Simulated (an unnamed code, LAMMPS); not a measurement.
# A ladder of settings on water on graphene at 360 K (171 atoms), part 2 of 3

Aim: see how far forces and energy of water on graphene at 360 K (171 atoms) move when the settings change, and what each change costs. A setting counts as converged where the r.m.s. difference of forces stays under 1 % of the r.m.s. force.

unnamed code; Kohn-Sham DFT, PBE+D4, PAW (set soft_2), plane waves.

The cell: 60 C, 37 O and 74 H. The network of contacts between molecules at the start is that of the classical potential that made the cell. One k-point is far too coarse for the carbon or group-IV sheet, and it can put spurious forces of up to about 1 eV/Å on the sheet's atoms. Beside vacuum, support functions can miss their usual error bounds without a warning. Only the Γ point is sampled, in a cell whose shortest periodic width is 12 Å.

So far. Step 4 (Support functions high): The refusal is over memory: the job needs 18.24 GiB where 15.50 GiB were allowed.

**5. Support functions high**

Level of this step: Kohn-Sham DFT, PBE+D4, PAW (set soft_2), localised support functions (high) (unnamed code).

After the refusal for memory the run is tried again with basis.xc_grid typed, in the hope of saving memory. Against the reference, the basis becomes support functions and the exchange-correlation grid changes.

Contents of input.yaml:

```yaml
crystal:
  lattice:
    - [12.3, 0.0, 0.0]
    - [0.0, 12.78253, 0.0]
    - [0.0, 0.0, 18.76103]
  atoms:
    [... the 171 atom lines of step 3 ...]
kpoints:
  mp_grid: { grid: [1, 1, 1] }
hamiltonian:
  xc: pbe
  dispersion: d4
scf:
  occupations: { method: gaussian, width: 0.025 }
  eigensolver: { kind: { support_functions: { accuracy: high } } }
  mixing: { beta: 0.4 }
  max_iter: 150
output:
  forces: true
  populations: true
  dos:
    method: { smearing: { sigma: 0.1 } }
    de: 0.1
    projected:
      site_lists:
        C: [C]
        H: [H]
        O: [O]
        solid: [0, 1, 2, 3, 4, 5, 6, 7, 8, 9, 10, 11, 12, 13, 14, 15, 16, 17, 18, 19, 20, 21, 22, 23, 24, 25, 26, 27, 28, 29, 30, 31, 32, 33, 34, 35, 36, 37, 38, 39, 40, 41, 42, 43, 44, 45, 46, 47, 48, 49, 50, 51, 52, 53, 54, 55, 56, 57, 58, 59]
  eigenvalues: true
basis:
  xc_grid: 1
```

Run with:

```bash
> dft run input.yaml --threads 8 --pin off --max-ram 15872MiB --backend cpu --events-out ev --progress --plain --runs-dir out
```

Numbers of over 12 decimals in the logs are rounded to 6 here.

The log of the run:

```text
Warning: scf.eigensolver.kind.support_functions: disabling space-group detection — the functions' gradient is summed over unrotated k-points, so no spatial operation reduces the k-mesh or symmetrises the density; time reversal is kept, so that k and −k are solved as one point where they differ and the mesh holds both, and exact exchange and, on two spinor components, a DFT+U term hold to it where the run has them: [...]
Warning: basis.ecutwfc = 631 eV, auto-derived: no grid that the accuracy of the support functions lays serves the files at the lower one that their records recommend; a deck with other species or settings can derive another value
Warning: support functions under the default level of basis.xc_grid: at basis.xc_grid: 1 exchange and correlation are summed on fewer points, where forces can miss the bounds of the functions' level; take no difference of energies between a run at 1 and one at another level, and run at basis.xc_grid: [...]
settings of this run that can trade accuracy for cost: scf.eigensolver.kind.support_functions [...]
Engine: dft, aarch64-unknown-linux-gnu
Pseudopotentials: kind: paw
Pseudopotential: C, paw, valence charge 4, recommended cutoff 420 eV (normal), C.paw
Pseudopotential: O, paw, valence charge 6, recommended cutoff 420 eV (normal), O.paw
Pseudopotential: H, paw, valence charge 1, recommended cutoff 420 eV (normal), H.paw
[... 5 lines on functional and potentials left out ...]
Error: memory limit exceeded: the `scf loop` phase needs 18.15 GiB against the run's memory maximum of 15.50 GiB; largest carriers: support functions 12.30 GiB, kept support functions 2.23 GiB, density mixer 1.33 GiB, iteration grids 0.71 GiB, unmodelled-tail allowance 0.47 GiB; [...]
with nothing else changed it takes a maximum of at least 18.15 GiB, with nothing to spare, and 19.97 GiB leaves up to a tenth: --max-ram 19.97GiB where that set the maximum, else more of the term that did, and with no share typed, where 19.97 GiB is over 0.88 of the host's memory or its container's limit, [...]
```

Wall time 3.1 s (8 threads of Arm Neoverse V2, shared host); peak memory 1.1 GiB.

The run ended with an error.

The program's message: “Error: memory limit exceeded: the `scf loop` phase needs 18.15 GiB against the run's memory maximum of 15.50 GiB; largest carriers: support functions 12.30 GiB, kept support functions 2.23 GiB, densit …”

The refusal is over memory: the job needs 18.15 GiB where 15.50 GiB were allowed.

**6. Functional PBEsol+D4**

PBEsol restores the gradient expansion of exchange for slowly varying densities and usually gives shorter bonds in solids than PBE. Besides, the parameters of the dispersion term change with the functional.

This step: Kohn-Sham DFT, PBEsol+D4, PAW (set soft_2), plane waves (unnamed code).

input.yaml, the sections that differ from step 5:

```yaml
hamiltonian:
  xc: pbesol
  dispersion: d4
scf:
  occupations: { method: gaussian, width: 0.025 }
output:
  forces: true
  populations: true
  dos:
    method: { smearing: { sigma: 0.15 } }
    de: 0.1
    projected:
      site_lists:
        C: [C]
        H: [H]
        O: [O]
        solid: [0, 1, 2, 3, 4, 5, 6, 7, 8, 9, 10, 11, 12, 13, 14, 15, 16, 17, 18, 19, 20, 21, 22, 23, 24, 25, 26, 27, 28, 29, 30, 31, 32, 33, 34, 35, 36, 37, 38, 39, 40, 41, 42, 43, 44, 45, 46, 47, 48, 49, 50, 51, 52, 53, 54, 55, 56, 57, 58, 59]
  eigenvalues: true
# crystal, kpoints: as in step 5
# basis: removed
```

The log of the run:

```text
[...]
Crystal: 171 atoms, lattice volume = 2949.705 Å³
Basis set: ecut = 420 eV, 57709 PW (Γ), exchange–correlation on 180×180×256 points (8 copies of the dense FFT grid, shifted against one another)
Bands: 439, of which v1, the nominal top of the filled ones, is band 268 counted from 1 (267 counted from 0)
Symmetry: 1 space group operations
[...]
k-points: 1
[...]
SCF iter   1: F=—  HF=-36727.085196 eV  |F-HF|=—  |Δ(HF+E_count)|=         —  Δρ=4.04e-3  dr2=4.03e-1  ethr=1.77e-3  ⟨swp⟩=6.0  Hψ=1973  notcnv=0  defer=93
[...]
SCF iter   9: F=—  HF=-36726.998752 eV  |F-HF|=—  |Δ(HF+E_count)|=   3.48e-7  Δρ=1.88e-6  dr2=1.57e-7  ethr=2.36e-10  ⟨swp⟩=2.0  Hψ=521  notcnv=0  defer=167
SCF iter  10: F=-36726.998752 eV  HF=-36726.998752 eV  |F-HF|=1.16e-8  |Δ(HF+E_count)|=   7.47e-8  Δρ=7.24e-7  dr2=1.21e-8  ethr=1.87e-11  ⟨swp⟩=20.0  Hψ=2746  notcnv=0
SCF 1 converged in 10 iterations: F = -36726.998752 eV  dr2 = 1.21e-8
[...]
SCF converged after 10 iterations
Free energy (F): -36726.998752 eV
[...]
Internal energy: -36726.998752 eV  (E = F + TS)
E sigma→0 (E₀):  -36726.998752 eV
Fermi energy:    -0.652226 eV
[...]
Σ components = -36726.998752   (vs F -36726.998752, Δ=0.00e0)
--- Forces (eV/Å), atoms counted from 1 ---
  atom   1  C     -0.01325814     0.02333135     0.01856955
  atom   2  C     -0.01482323     0.02218701     0.01830639
  atom   3  C     -0.01547183    -0.00832100     0.01365811
  atom   4  C     -0.01601137     0.00663105     0.01245613
[...]
atom 171  H     -0.66177343     1.25437689    -0.59504130
  max |Σ_I F_I| component: 1.87e-4 eV/Å
--- Band table (eV) ---
[...]
--- Löwdin populations: 171 sites ---
  site symbol       q [e]
     0      C      3.9625
     1      C      3.9637
     2      C      3.9617
[...]
170      H      0.5800
  spilling = 0.010741 (of n_electrons = 536.000000)
```

It took 26 s on 8 threads; peak memory 3.7 GiB; 3.3 min of CPU time.

Forces differ from the reference by 78 meV/Å r.m.s., 16 % of their size.

**7. Support functions medium**

The cell is solved in localised support functions. Besides, the program derives a nominal cutoff of 464 eV for this run, against the reference's 420.

This step: Kohn-Sham DFT, PBE+D4, PAW (set soft_2), localised support functions (medium) (unnamed code).

Changes to input.yaml since step 6:

```diff
@@ -10,3 +10,3 @@
 hamiltonian:
-  xc: pbesol
+  xc: pbe
   dispersion: d4
@@ -14,2 +14,5 @@
   occupations: { method: gaussian, width: 0.025 }
+  eigensolver: { kind: { support_functions: { accuracy: medium } } }
+  mixing: { beta: 0.4 }
+  max_iter: 150
 output:
```

The log of the run:

```text
[...]
Crystal: 171 atoms, lattice volume = 2949.705 Å³
Basis set: ecut = 464 eV, 66995 PW (Γ), exchange–correlation on 180×180×270 points (8 copies of the dense FFT grid, shifted against one another)
Bands: 322, of which v1, the nominal top of the filled ones, is band 268 counted from 1 (267 counted from 0)
Symmetry: 1 space group operations
k-points: 1
[...]
SCF iter   1: F=—  HF=-37272.663026 eV  |F-HF|=—  |Δ(HF+E_count)|=         —  Δρ=8.01e-2  dr2=1.78e2  ethr=1.00e-1
[...]
SCF iter  11: F=—  HF=-37247.095117 eV  |F-HF|=—  |Δ(HF+E_count)|=   1.56e-3  Δρ=1.58e-5  dr2=9.83e-6  ethr=2.02e-8  κ⁻¹=1.6e-7(r=7)
SCF iter  12: F=-37247.096249 eV  HF=-37247.096249 eV  |F-HF|=3.57e-8  |Δ(HF+E_count)|=   1.13e-3  Δρ=9.10e-6  dr2=2.56e-6  ethr=1.83e-9
SCF 1 converged in 12 iterations: F = -37247.107071 eV  dr2 = 2.56e-6
[...]
output.dos: on the support functions the solved levels are converged up to 4.298 eV from the Fermi level, so that the curves end at 3.495 eV, below the run's highest bands: a larger scf.n_extra_bands or scf.max_iter (beside forces or a stress its default or more) can extend them
SCF converged after 12 iterations
Stability not checked: this state was not tested for a lower state beside it, because the mixer in use, unlike msr1, does not test its closes by its own steps (another_mixer; see scf.mixing.algorithm and scf.lower_state_search)
Free energy (F): -37247.107071 eV
[...]
Internal energy: -37247.107071 eV  (E = F + TS)
E sigma→0 (E₀):  -37247.107071 eV
Fermi energy:    -0.568518 eV
[...]
Σ components = -37247.107071   (vs F -37247.107071, Δ=0.00e0)
--- Forces (eV/Å), atoms counted from 1 ---
  atom   1  C     -0.01288898     0.01817479     0.02110806
  atom   2  C     -0.01346523     0.02456447     0.02100909
  atom   3  C     -0.01531007    -0.01253913     0.01623980
  atom   4  C     -0.01784276     0.01178672     0.01500712
[...]
atom 171  H     -0.69634429     1.31177221    -0.61217672
  max |Σ_I F_I| component: 2.93e-3 eV/Å
--- Band table (eV) ---
[...]
--- Löwdin populations: 171 sites ---
  site symbol       q [e]
     0      C      3.9613
     1      C      3.9624
     2      C      3.9606
[...]
170      H      0.5831
  spilling = 0.010962 (of n_electrons = 536.000000)
[...]
```

Elapsed: 96 s, on 8 threads; peak memory 6.1 GiB; 12 min of CPU time.

The program notes that the band table was not solved further than the SCF left it and it switched symmetry off.

Keys that differ from the reference: support_functions.accuracy = "medium", scf.max_iter = 150 and scf.mixing.beta = 0.4.

Forces differ from the reference by 10 meV/Å r.m.s., 2.1 % of their size, over a tolerance of 1 %; the energy by -5.0 meV/atom. It took 96 s and 12 cycles; the reference's time can't be set against it, since the two runs asked for unlike analyses.

**8. Own harder PAW set (930 eV)**

Another set of potentials is tried, to see how much of the result hangs on them. Both sets freeze the same number of core electrons. Besides, the cutoff goes from 420 to 930 eV.

This step: Kohn-Sham DFT, PBE+D4, PAW (dft set), plane waves (unnamed code).

Changes to input.yaml since step 7:

```diff
@@ -12,7 +12,5 @@
   dispersion: d4
+  pseudopotentials: { kind: paw, source: dft }
 scf:
   occupations: { method: gaussian, width: 0.025 }
-  eigensolver: { kind: { support_functions: { accuracy: medium } } }
-  mixing: { beta: 0.4 }
-  max_iter: 150
 output:
```

The log of the run:

```text
[...]
Crystal: 171 atoms, lattice volume = 2949.705 Å³
Basis set: ecut = 930 eV, 189987 PW (Γ), exchange–correlation on 288×288×432 points (8 copies of the dense FFT grid, shifted against one another)
Bands: 439, of which v1, the nominal top of the filled ones, is band 268 counted from 1 (267 counted from 0)
Symmetry: 1 space group operations
[...]
k-points: 1
[...]
SCF iter   1: F=—  HF=-37337.476498 eV  |F-HF|=—  |Δ(HF+E_count)|=         —  Δρ=9.91e-2  dr2=2.63e2  ethr=3.10e-3  ⟨swp⟩=7.0  Hψ=2059  notcnv=0  defer=145
[...]
SCF iter  11: F=—  HF=-37246.779430 eV  |F-HF|=—  |Δ(HF+E_count)|=   8.61e-9  Δρ=3.17e-6  dr2=2.29e-7  ethr=3.32e-10  ⟨swp⟩=2.0  Hψ=451  notcnv=0  defer=167
SCF iter  12: F=-37246.779431 eV  HF=-37246.779430 eV  |F-HF|=4.68e-8  |Δ(HF+E_count)|=   7.70e-8  Δρ=1.74e-6  dr2=3.63e-8  ethr=1.87e-11  ⟨swp⟩=25.0  Hψ=4127  notcnv=0
SCF 1 converged in 12 iterations: F = -37246.779431 eV  dr2 = 3.63e-8
[...]
SCF converged after 12 iterations
Free energy (F): -37246.779431 eV
[...]
Internal energy: -37246.779431 eV  (E = F + TS)
E sigma→0 (E₀):  -37246.779431 eV
Fermi energy:    -0.565980 eV
[...]
Σ components = -37246.779431   (vs F -37246.779431, Δ=0.00e0)
--- Forces (eV/Å), atoms counted from 1 ---
  atom   1  C     -0.01298920     0.01854574     0.02122410
  atom   2  C     -0.01338265     0.02408956     0.02136131
  atom   3  C     -0.01555074    -0.01193203     0.01625717
  atom   4  C     -0.01765680     0.01104062     0.01484926
[...]
atom 171  H     -0.69719398     1.31393109    -0.60989830
  max |Σ_I F_I| component: 7.18e-5 eV/Å
--- Band table (eV) ---
[...]
--- Löwdin populations: 171 sites ---
  site symbol       q [e]
     0      C      3.9619
     1      C      3.9630
     2      C      3.9612
[...]
170      H      0.5823
  spilling = 0.011046 (of n_electrons = 536.000000)
```

Elapsed: 91 s, on 8 threads; peak memory 12 GiB; 12 min of CPU time.

Keys that differ from the reference: hamiltonian.pseudopotentials.kind = "paw" and hamiltonian.pseudopotentials.source = "dft".

Forces differ from the reference by 11 meV/Å r.m.s., 2.2 % of their size. It took 91 s and 12 cycles; the reference's time can't be set against it, since the two runs asked for unlike analyses.

Runs without a result: support functions high (refused); support functions high (refused).

**9. All settings compared**

Each row is set against the plane-wave reference (Kohn-Sham DFT, PBE+D4, PAW (set soft_2), plane waves; r.m.s. force component 0.486 eV/Å). Energies are set beside the reference only for runs with its functional, potentials and electron count. Times are for 8 threads of Arm Neoverse V2, shared host. The reference's time includes grids, which some other runs skip.

| run | Δ force, r.m.s. (meV/Å) | share of r.m.s. force (%) | Δ energy (meV/atom) | cycles | time | host memory (GiB) |
| --- | --- | --- | --- | --- | --- | --- |
| reference | - | - | - | 10 | 32 s | 3.7 |
| functional PBEsol+D4 | 78.3 | 16.1 | - | 10 | 26 s | 3.7 |
| support functions medium | 10.1 | 2.08 | -5.02 | 12 | 96 s | 6.1 |
| own harder PAW set (930 eV) | 10.8 | 2.22 | - | 12 | 91 s | 12 |

**10. What the reference run shows**

With the settings judged, the reference run is read for its physics.

Length of the force by element:

| element | coordination | atoms | mean length of the force (eV/Å) | spread | least | most |
| --- | --- | --- | --- | --- | --- | --- |
| C | all | 60 | 0.0424 | 0.0256 | 0.0132 | 0.165 |
| H | all | 74 | 1.13 | 0.288 | 0.254 | 1.61 |
| O | all | 37 | 0.686 | 0.308 | 0.0792 | 1.46 |

Löwdin charges by element (they lack the spilled electrons, 0.034 e an atom on average):

| element | coordination | atoms | mean charge (e) | spread | least | most |
| --- | --- | --- | --- | --- | --- | --- |
| C | all | 60 | 0.041 | 0.0058 | 0.0226 | 0.052 |
| H | all | 74 | 0.395 | 0.0134 | 0.370 | 0.424 |
| O | all | 37 | -0.698 | 0.023 | -0.744 | -0.64 |

By region:

| region | atoms | mean length of the force (eV/Å) |
| --- | --- | --- |
| solid | 60 | 0.042 |
| liquid | 111 | 0.98 |

States in the cell by windows of 1 eV, zero at the Fermi level; the larger projections on atomic orbitals stand beside the total:

| from (eV) | to (eV) | total | solid | C p | O p | H s |
| --- | --- | --- | --- | --- | --- | --- |
| -10 | -9 | 49.8 | 14.8 | 10.9 | 24.1 | 10.2 |
| -9 | -8 | 40.3 | 9.2 | 8.1 | 21.5 | 9.0 |
| -8 | -7 | 26.5 | 25.1 | 23.0 | 0.8 | 0.3 |
| -7 | -6 | 42.4 | 24.8 | 24.4 | 13.5 | 1.7 |
| -6 | -5 | 49.6 | 21.1 | 20.1 | 23.4 | 2.0 |
| -5 | -4 | 50.8 | 18.2 | 18.1 | 28.8 | 1.2 |
| -4 | -3 | 63.3 | 16.6 | 16.6 | 45.7 | 0.2 |
| -3 | -2 | 33.8 | 10.7 | 10.7 | 22.7 | 0.1 |
| -2 | -1 | 7.3 | 7.2 | 7.2 | 0.1 | 0.0 |
| -1 | 0 | 1.1 | 1.1 | 1.1 | 0.0 | 0.0 |
| 0 | 1 | 2.3 | 2.3 | 2.3 | 0.0 | 0.0 |
| 1 | 2 | 17.5 | 15.1 | 15.1 | 0.1 | 1.2 |
| 2 | 3 | 5.5 | 0.1 | 0.1 | 0.4 | 3.0 |
| 3 | 4 | 25.8 | 8.2 | 8.2 | 1.2 | 7.8 |
| 4 | 5 | 41.6 | 13.9 | 13.9 | 1.5 | 8.3 |

Between -23 and -10 eV lie 171 more states.

The levels nearest the highest filled one (over half full), pooled over k-points and spins:

| level less the highest filled one (eV) | occupation |
| --- | --- |
| -1.11 | 2 |
| -1.08 | 2 |
| -0.487 | 2 |
| -0.474 | 2 |
| -0.0017 | 2 |
| 0 | 2 |
| 2.04 | 0 |
| 2.04 | 0 |
| 2.33 | 0 |
| 2.34 | 0 |
| 2.71 | 0 |
| 2.76 | 0 |

Planar average of the electrostatic potential energy along the normal, with the Fermi level as zero, after a running mean with a triangular window 4 Å wide at its base:

| height (Å) | potential energy (eV) |
| --- | --- |
| 0.0 | -9.24 |
| 0.6 | -7.00 |
| 1.0 | -3.97 |
| 1.6 | -0.14 |
| 2.2 | 1.86 |
| 2.6 | 1.63 |
| 3.2 | 0.70 |
| 3.7 | 0.25 |
| 4.3 | 0.20 |
| 4.8 | 0.51 |
| 5.3 | 0.65 |
| 5.9 | 0.61 |
| 6.4 | 0.55 |
| 6.9 | 0.70 |
| 7.5 | 1.21 |
| 7.9 | 1.70 |
| 8.5 | 2.21 |
| 9.1 | 2.52 |
| 9.5 | 2.70 |
| 10.1 | 2.95 |
| 10.7 | 3.31 |
| 11.1 | 3.57 |
| 11.7 | 3.85 |
| 12.2 | 3.98 |
| 12.8 | 4.06 |
| 13.3 | 4.09 |
| 13.8 | 4.11 |
| 14.4 | 4.13 |
| 15.0 | 4.14 |
| 15.4 | 4.14 |
| 16.0 | 4.06 |
| 16.4 | 3.65 |
| 17.0 | 1.36 |
| 17.6 | -2.75 |
| 18.0 | -5.98 |
| 18.6 | -9.07 |

Electrostatic potential energy in the cb plane at fractional x = 0.386, with atoms of C and O and H within 0.2 Å of it. With pseudopotentials it is smooth inside the atoms' cores, unlike the true potential.

Ten even steps from '0' (-40 eV) to '9' (4 eV), each cell a mean:
```
15999999999999999999999999999999999999999972
26999999999999999999999999999999999999999983
03899999999999999999999999999999999999999960
37999999999999998999999999999999999999999984
89999999999999961289999999999999999999999998
89999999999999950059999999999999999999999998
57999994269999997307999999999999999999999986
03899981038999999868999999999999999999999970
15999996468999999985589999999999999999999972
26999999999999998730049999999999999999999984
03899999999998898432137999999999999999999960
36999999999984389888868999999999999999999984
89999999999996689999999768789999999999999998
89999999999999999987897003479999999999999998
58999999999999999643687115899999999999999986
03899999999999997003899999999999999999999970
15999999857999998326999999999999999999999972
26999999868999999989999999999999999999999984
03899999999999999999999999999999999999999960
36999999999999999999999999999999999999999984
89999999999999999999999999999999999999999998
89999999889999952799889999999999999999999998
57999998438999864899999999999999999999999986
03899999558999999999999999999999999999999970
```
Columns run along c (18.8 Å; values clipped at the 3rd and 97th percentile), rows up along b (12.8 Å). Atoms in or near the plane, at fractional coordinates: C at (0.00, 0.00), C at (0.00, 0.22), C at (0.00, 0.33), C at (0.00, 0.56), C at (0.00, 0.67), C at (0.00, 0.89), O at (0.41, 0.34), H at (0.20, 0.04), O at (0.18, 0.69), H at (0.31, 0.50), O at (0.45, 0.59), O at (0.38, 0.78), H at (0.41, 0.72), O at (0.54, 0.42).

Valence density in the cb plane at fractional x = 0.386, with atoms of C and O and H within 0.2 Å of it. It is the smooth field of the valence electrons, not physical close to the nuclei.

Ten steps, logarithmic in the rise over the least value, from '0' (0.0 e/Å³) to '9' (5.9 e/Å³), each cell a mean:
```
76310000121000000000000000000000000000000246
75310000000000000000000000000000000000000246
76310000000000001100000000000000000000000257
65310000000000135431000000000000000000000246
43100001100000369862000000000000000000000123
32100023431001379963100000000000000000000123
64210148863100246763100000000000000000000135
76310259974100012343310000000000000000000257
76310136763100001247752000000000000000000246
75310012321000002479973100000000000000000246
76310000000012322578874100000000000000000257
65310000000136642234443221100000000000000246
43100000000136642111124665320000000000000123
32100000000023332233336997530000000000000123
64210000000001124676435896410000000000000135
76310000011000026998422443100000000000000257
76310000243100015886310110000000000000000246
75310001343100002343100000000000000000000246
76310000122100000111000000000000000000000257
65310000000000011100100000000000000000000246
43100000000001244311110000000000000000000123
32100001221102477531110000000000000000000123
64210002453112467521000000000000000000000135
76310002453111233210000000000000000000000257
```
Columns run along c (18.8 Å), rows up along b (12.8 Å). Atoms in or near the plane, at fractional coordinates: C at (0.00, 0.00), C at (0.00, 0.22), C at (0.00, 0.33), C at (0.00, 0.56), C at (0.00, 0.67), C at (0.00, 0.89), O at (0.41, 0.34), H at (0.20, 0.04), O at (0.18, 0.69), H at (0.31, 0.50), O at (0.45, 0.59), O at (0.38, 0.78), H at (0.41, 0.72), O at (0.54, 0.42).

Mean Löwdin charges: C +0.04, H +0.40, O -0.70 e (they miss 1.1 % of the electrons, so they add up to more than the cell's charge).

(Continued in part 3 of 3.)

[Logs are printed without paths, hosts, clocks, repeated set-up lines and the standing remarks that a program may print on its own settings, such as how far it seeks lower states.]

[Hosts, paths, dates, database ids (printed as entryN), source tags and the programs' standing remarks are cut or masked in the printed files.]
